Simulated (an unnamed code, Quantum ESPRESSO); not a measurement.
## ZrSnO3 (Pm-3m): Raman and infrared activity

Which lines does ZrSnO3 (Pm-3m) show in Raman and infrared spectra?

Main program and level: Quantum ESPRESSO 8.0 development, patched; DFT LDA, scalar-relativistic, plane waves, PseudoDojo norm-conserving pseudopotentials.

The structure was built from a prototype and need not be the compound's stable phase.

## (1) Set-up

The structure is cubic, space group Pm-3m (No. 221). The conventional cell has a = 4.113 Å, b = 4.113 Å, c = 4.113 Å, α = 90.00°, β = 90.00°, γ = 90.00°. Nearest to Sn lie 12 O at 2.91 Å. Nearest to Zr lie 6 O at 2.06 Å. Nearest to O lie 2 Zr at 2.06 Å. Farther neighbours and most contacts between anions are not listed.

## (2) A probe with smearing

A cheap run with smearing and empty bands tells whether the crystal has a gap, which decides between fixed occupations and smearing later on.

Input file probe.in:

```
&CONTROL
  calculation = 'scf'
  prefix      = 'x'
  outdir      = './tmp'
  pseudo_dir  = './pseudo'
  tprnfor     = .true.
  tstress     = .true.
  verbosity   = 'high'
/
&SYSTEM
  ibrav       = 1
  celldm(1)   = 7.77206561
  nat         = 5
  ntyp        = 3
  ecutwfc     = 84.0
  occupations = 'smearing'
  smearing    = 'gaussian'
  degauss     = 0.01
/
&ELECTRONS
  conv_thr         = 1.0d-07
  mixing_beta      = 0.7
  electron_maxstep = 100
/
ATOMIC_SPECIES
 Sn    118.7100  Sn.upf
 Zr     91.2240  Zr.upf
 O      15.9990  O.upf
ATOMIC_POSITIONS crystal
 Sn     0.000000000   0.000000000   0.000000000
 Zr     0.500000000   0.500000000   0.500000000
 O      0.500000000   0.500000000   0.000000000
 O      0.500000000   0.000000000   0.500000000
 O      0.000000000   0.500000000   0.500000000
K_POINTS automatic
 4 4 4 0 0 0
```

Command:

```sh
$ OMP_NUM_THREADS=1 mpirun -n 4 pw.x -nk 4 -in probe.in > probe.out
```

What it wrote:

```text
[banners, grids, parts of the stress and lines that vanish by symmetry left out]
Program PWSCF v.8.0dev
     bravais-lattice index     =            1
     lattice parameter (alat)  =       7.7721  a.u.
[...]
kinetic-energy cutoff     =      84.0000  Ry
     charge density cutoff     =     336.0000  Ry
     scf convergence threshold =      1.0E-07
[...]
Exchange-correlation= SLA-PW-NOGX-NOGC
                           (   1   4   0   0   0   0   0)
[...]
48 Sym. Ops., with inversion, found
[...]
(     0          1          0      )
                  (     0          0          1      )
[...]
(  0.0000000  1.0000000  0.0000000 )
                  (  0.0000000  0.0000000  1.0000000 )
[...]
(     0         -1          0      )
                  (     0          0          1      )
[...]
( -1.0000000  0.0000000  0.0000000 )
                  (  0.0000000  1.0000000  0.0000000 )
[...]
number of k points=    10  Gaussian smearing, width (Ry)=  0.0100
[...]
End of self-consistent calculation
[...]
the Fermi energy is    10.4654 ev
!    total energy              =    -357.96263394 Ry
[...]
convergence has been achieved in  10 iterations
[...]
atom    1 type  1   force =     0.00000000    0.00000000    0.00000000
     atom    2 type  2   force =     0.00000000    0.00000000    0.00000000
     atom    3 type  3   force =     0.00000000    0.00000000    0.00000000
     atom    4 type  3   force =     0.00000000    0.00000000    0.00000000
     atom    5 type  3   force =     0.00000000    0.00000000    0.00000000
[...]
Total force =     0.000000     Total SCF correction =     0.000000
[...]
total   stress  (Ry/bohr**3)                   (kbar)     P=      -20.53
[...]
XML data file, charge density, pseudopotentials, collected wavefunctions

   JOB DONE.
```

The job ended after 7.6 s (4 MPI ranks of Intel Xeon Platinum 8375C at 2.90GHz (Ice Lake), shared host).

Read from the output:

* volume per atom: 13.91 Å³
* pressure: -2.053 GPa
* gap on the k-mesh: 1.723 eV

A gap of 1.7 eV opens on this mesh, so the crystal is taken as an insulator; the start stands at -2.1 GPa.

## (3) Relaxing the cell and atoms

The relaxation runs at a cutoff a fifth above that of the response, since stress converges more slowly with the basis than frequencies do. Forces and stress are brought to rest with tight thresholds.

Input file relax.in:

```
&CONTROL
  calculation   = 'vc-relax'
  prefix        = 'x'
  outdir        = './tmp'
  pseudo_dir    = './pseudo'
  tprnfor       = .true.
  tstress       = .true.
  forc_conv_thr = 2.0d-05
  etot_conv_thr = 1.0d-07
  nstep         = 40
/
&SYSTEM
  ibrav       = 1
  celldm(1)   = 7.77206561
  nat         = 5
  ntyp        = 3
  ecutwfc     = 101
  occupations = 'fixed'
  nbnd        = 24
/
&ELECTRONS
  conv_thr         = 1.0d-11
  mixing_beta      = 0.7
  electron_maxstep = 100
/
&IONS
/
&CELL
  press_conv_thr = 0.2
/
ATOMIC_SPECIES
 Sn    118.7100  Sn.upf
 Zr     91.2240  Zr.upf
 O      15.9990  O.upf
ATOMIC_POSITIONS crystal
 Sn     0.000000000   0.000000000   0.000000000
 Zr     0.500000000   0.500000000   0.500000000
 O      0.500000000   0.500000000   0.000000000
 O      0.500000000   0.000000000   0.500000000
 O      0.000000000   0.500000000   0.500000000
K_POINTS automatic
 6 6 6 0 0 0
```

Command:

```sh
$ OMP_NUM_THREADS=1 mpirun -n 4 pw.x -nk 4 -in relax.in > relax.out
```

What it wrote:

```text
[banners, grids, parts of the stress and lines that vanish by symmetry left out]
[banner, memory and clock lines left out]
Program PWSCF v.8.0dev

[...]
kinetic-energy cutoff     =     101.0000  Ry
     charge density cutoff     =     404.0000  Ry
     scf convergence threshold =      1.0E-11
[...]
energy convergence thresh.=      1.0E-07
     force convergence thresh. =      2.0E-05
     press convergence thresh. =      2.0E-01
     Exchange-correlation= SLA-PW-NOGX-NOGC
                           (   1   4   0   0   0   0   0)
[...]
48 Sym. Ops., with inversion, found
[...]
number of k points=    20
[...]
End of self-consistent calculation
[...]
highest occupied, lowest unoccupied level (ev):     9.6006   11.3286
!    total energy              =    -357.96395027 Ry
[...]
convergence has been achieved in  16 iterations
[...]
atom    1 type  1   force =     0.00000000    0.00000000    0.00000000
     atom    2 type  2   force =     0.00000000    0.00000000    0.00000000
     atom    3 type  3   force =     0.00000000    0.00000000    0.00000000
     atom    4 type  3   force =     0.00000000    0.00000000    0.00000000
     atom    5 type  3   force =     0.00000000    0.00000000    0.00000000
     Total force =     0.000000     Total SCF correction =     0.000000
[...]
total   stress  (Ry/bohr**3)                   (kbar)     P=      -20.84
[...]
number of bfgs steps    =   0
[...]
CELL_PARAMETERS (alat=  7.77206561)
[...]
ATOMIC_POSITIONS (crystal)
Sn               0.0000000000        0.0000000000        0.0000000000
Zr               0.5000000000        0.5000000000        0.5000000000
O                0.5000000000        0.5000000000        0.0000000000
O                0.5000000000        0.0000000000        0.5000000000
[...]
New effective cutoffs (rho, wfc):  406.78  101.71
[...]
End of self-consistent calculation
[...]
highest occupied, lowest unoccupied level (ev):     9.7843   11.5073
!    total energy              =    -357.96434108 Ry
[...]
convergence has been achieved in   8 iterations
[...]
atom    1 type  1   force =     0.00000000    0.00000000    0.00000000
     atom    2 type  2   force =     0.00000000    0.00000000    0.00000000
     atom    3 type  3   force =     0.00000000    0.00000000    0.00000000
     atom    4 type  3   force =     0.00000000    0.00000000    0.00000000
     atom    5 type  3   force =     0.00000000    0.00000000    0.00000000
     Total force =     0.000000     Total SCF correction =     0.000000
[...]
total   stress  (Ry/bohr**3)                   (kbar)     P=       -2.11
[...]
number of bfgs steps    =   1
[...]
CELL_PARAMETERS (alat=  7.77206561)
[...]
ATOMIC_POSITIONS (crystal)
[...]
New effective cutoffs (rho, wfc):  407.10  101.79
[...]
End of self-consistent calculation
[...]
highest occupied, lowest unoccupied level (ev):     9.8051   11.5274
!    total energy              =    -357.96434498 Ry
[...]
convergence has been achieved in   9 iterations
[...]
atom    1 type  1   force =     0.00000000    0.00000000    0.00000000
     atom    2 type  2   force =     0.00000000    0.00000000    0.00000000
     atom    3 type  3   force =     0.00000000    0.00000000    0.00000000
     atom    4 type  3   force =     0.00000000    0.00000000    0.00000000
[...]
Total force =     0.000000     Total SCF correction =     0.000000
[...]
total   stress  (Ry/bohr**3)                   (kbar)     P=        0.04
[...]
number of bfgs steps    =   2
[...]
small trust_radius: resetting bfgs history
[...]
CELL_PARAMETERS (alat=  7.77206561)
[...]
ATOMIC_POSITIONS (crystal)
[...]
New effective cutoffs (rho, wfc):  407.10  101.79
[...]
End of self-consistent calculation
[...]
highest occupied, lowest unoccupied level (ev):     9.8047   11.5271
!    total energy              =    -357.96434498 Ry
[...]
convergence has been achieved in   5 iterations
[...]
atom    3 type  3   force =     0.00000000    0.00000000    0.00000000
     atom    4 type  3   force =     0.00000000    0.00000000    0.00000000
     atom    5 type  3   force =     0.00000000    0.00000000    0.00000000
     Total force =     0.000000     Total SCF correction =     0.000000
[...]
total   stress  (Ry/bohr**3)                   (kbar)     P=        0.00
[...]
bfgs converged in   4 scf cycles and   3 bfgs steps
[...]
End of BFGS Geometry Optimization
     Final enthalpy           =    -357.9643449766 Ry
     File ./tmp/x.bfgs deleted, as requested
[...]
CELL_PARAMETERS (alat=  7.77206561)
[...]
ATOMIC_POSITIONS (crystal)
[...]
O                0.5000000000        0.0000000000        0.5000000000
O                0.0000000000        0.5000000000        0.5000000000
[...]
Final scf calculation at the relaxed structure.
[...]
kinetic-energy cutoff     =     101.0000  Ry
     charge density cutoff     =     404.0000  Ry
     scf convergence threshold =      1.0E-13
[...]
press convergence thresh. =      2.0E-01
     Exchange-correlation= SLA-PW-NOGX-NOGC
                           (   1   4   0   0   0   0   0)
[...]
48 Sym. Ops., with inversion, found
[...]
number of k points=    20
[...]
End of self-consistent calculation
[...]
highest occupied, lowest unoccupied level (ev):     9.8047   11.5271
!    total energy              =    -357.96434248 Ry
[...]
convergence has been achieved in  17 iterations
[...]
atom    1 type  1   force =     0.00000000    0.00000000    0.00000000
     atom    2 type  2   force =     0.00000000    0.00000000    0.00000000
     atom    3 type  3   force =     0.00000000    0.00000000    0.00000000
     atom    4 type  3   force =     0.00000000    0.00000000    0.00000000
     atom    5 type  3   force =     0.00000000    0.00000000    0.00000000
     Total force =     0.000000     Total SCF correction =     0.000000
[...]
total   stress  (Ry/bohr**3)                   (kbar)     P=        0.00
[...]
XML data file, charge density, pseudopotentials, collected wavefunctions
```

Run time: 68 s. Hardware: 4 MPI ranks; 4.5 min of CPU time.

Step by step:

| step | energy less that of the first step (eV) | largest force (eV/Å) | pressure (GPa) | volume (Å³) |
| --- | --- | --- | --- | --- |
| 1 | 0.0000 | 0.0000 | -2.08 | 69.57 |
| 2 | -0.0053 | 0.0000 | -0.21 | 68.83 |
| 3 | -0.0054 | 0.0000 | 0.00 | 68.75 |
| 4 | -0.0054 | 0.0000 | 0.00 | 68.75 |
| 5 | -0.0053 | 0.0000 | 0.00 | 68.75 |

| conventional cell, symmetrised | before | after | change |
| --- | --- | --- | --- |
| a (Å) | 4.113 | 4.097 | -0.4 % |
| b (Å) | 4.113 | 4.097 | -0.4 % |
| c (Å) | 4.113 | 4.097 | -0.4 % |
| volume (Å³/atom) | 13.91 | 13.75 | -1.2 % |

Final coordinates:

```
CELL_PARAMETERS angstrom
4.09663 0.00000 0.00000
0.00000 4.09663 0.00000
0.00000 0.00000 4.09663
ATOMIC_POSITIONS crystal
Sn 0.00000 0.00000 0.00000
Zr 0.50000 0.50000 0.50000
O 0.50000 0.50000 0.00000
O 0.50000 0.00000 0.50000
O 0.00000 0.50000 0.50000
```

The last row of the table of steps is pw.x's closing run on a basis chosen anew for the final cell, so its energy can jump.

Numbers from this step:

| Quantity | Value |
| --- | --- |
| volume per atom | 13.75 Å³ |
| pressure | 0 GPa |
| gap on the k-mesh | 1.722 eV |

The volume changes by -1.2 % from the cell with which this run began.

## (4) Self-consistent run for the response

The response is built on this ground state, so it is converged far tighter than an energy would need. With a gap, occupations are fixed, which also allows the response to an electric field.

Input file scf.in:

```
&CONTROL
  calculation = 'scf'
  prefix      = 'x'
  outdir      = './tmp'
  pseudo_dir  = './pseudo'
  tprnfor     = .true.
  tstress     = .true.
/
&SYSTEM
  ibrav       = 1
  celldm(1)   = 7.74151406
  nat         = 5
  ntyp        = 3
  ecutwfc     = 84.0
  occupations = 'fixed'
  nbnd        = 24
/
&ELECTRONS
  conv_thr         = 1.0d-12
  mixing_beta      = 0.7
  electron_maxstep = 100
/
ATOMIC_SPECIES
 Sn    118.7100  Sn.upf
 Zr     91.2240  Zr.upf
 O      15.9990  O.upf
ATOMIC_POSITIONS crystal
 Sn     0.000000000   0.000000000   0.000000000
 Zr     0.500000000   0.500000000   0.500000000
 O      0.500000000   0.500000000   0.000000000
 O      0.500000000   0.000000000   0.500000000
 O      0.000000000   0.500000000   0.500000000
K_POINTS automatic
 6 6 6 0 0 0
```

Command:

```sh
$ OMP_NUM_THREADS=1 mpirun -n 4 pw.x -nk 4 -in scf.in > scf.out
```

What it wrote:

```text
[banners, grids, parts of the stress and lines that vanish by symmetry left out]
[banner, memory and clock lines left out]
Program PWSCF v.8.0dev

[...]
kinetic-energy cutoff     =      84.0000  Ry
     charge density cutoff     =     336.0000  Ry
     scf convergence threshold =      1.0E-12
[...]
Exchange-correlation= SLA-PW-NOGX-NOGC
                           (   1   4   0   0   0   0   0)
[...]
48 Sym. Ops., with inversion, found
[...]
number of k points=    20
[...]
End of self-consistent calculation
[...]
highest occupied, lowest unoccupied level (ev):     9.8047   11.5271
!    total energy              =    -357.96427457 Ry
[...]
convergence has been achieved in  15 iterations
[...]
atom    1 type  1   force =     0.00000000    0.00000000    0.00000000
     atom    2 type  2   force =     0.00000000    0.00000000    0.00000000
     atom    3 type  3   force =     0.00000000    0.00000000    0.00000000
     atom    4 type  3   force =     0.00000000    0.00000000    0.00000000
     atom    5 type  3   force =     0.00000000    0.00000000    0.00000000
     Total force =     0.000000     Total SCF correction =     0.000000
[...]
total   stress  (Ry/bohr**3)                   (kbar)     P=       -0.30
[...]
XML data file, charge density, pseudopotentials, collected wavefunctions
```

Elapsed: 16 s, on 4 MPI ranks; 65 s of CPU time.

Numbers from this step:

```
pressure : -0.03 GPa
```

The cell stands at -0.03 GPa, close enough for phonons.

(Part 1 of 3 ends here.)

[Host names and launcher messages were left out of these logs when they were recorded.]

[Logs are printed without paths, hosts, clocks, repeated set-up lines and the standing remarks that a program may print on its own settings, such as how far it seeks lower states.]

[Hosts, paths, dates, database ids (printed as entryN), source tags and the programs' standing remarks are cut or masked in the printed files.]
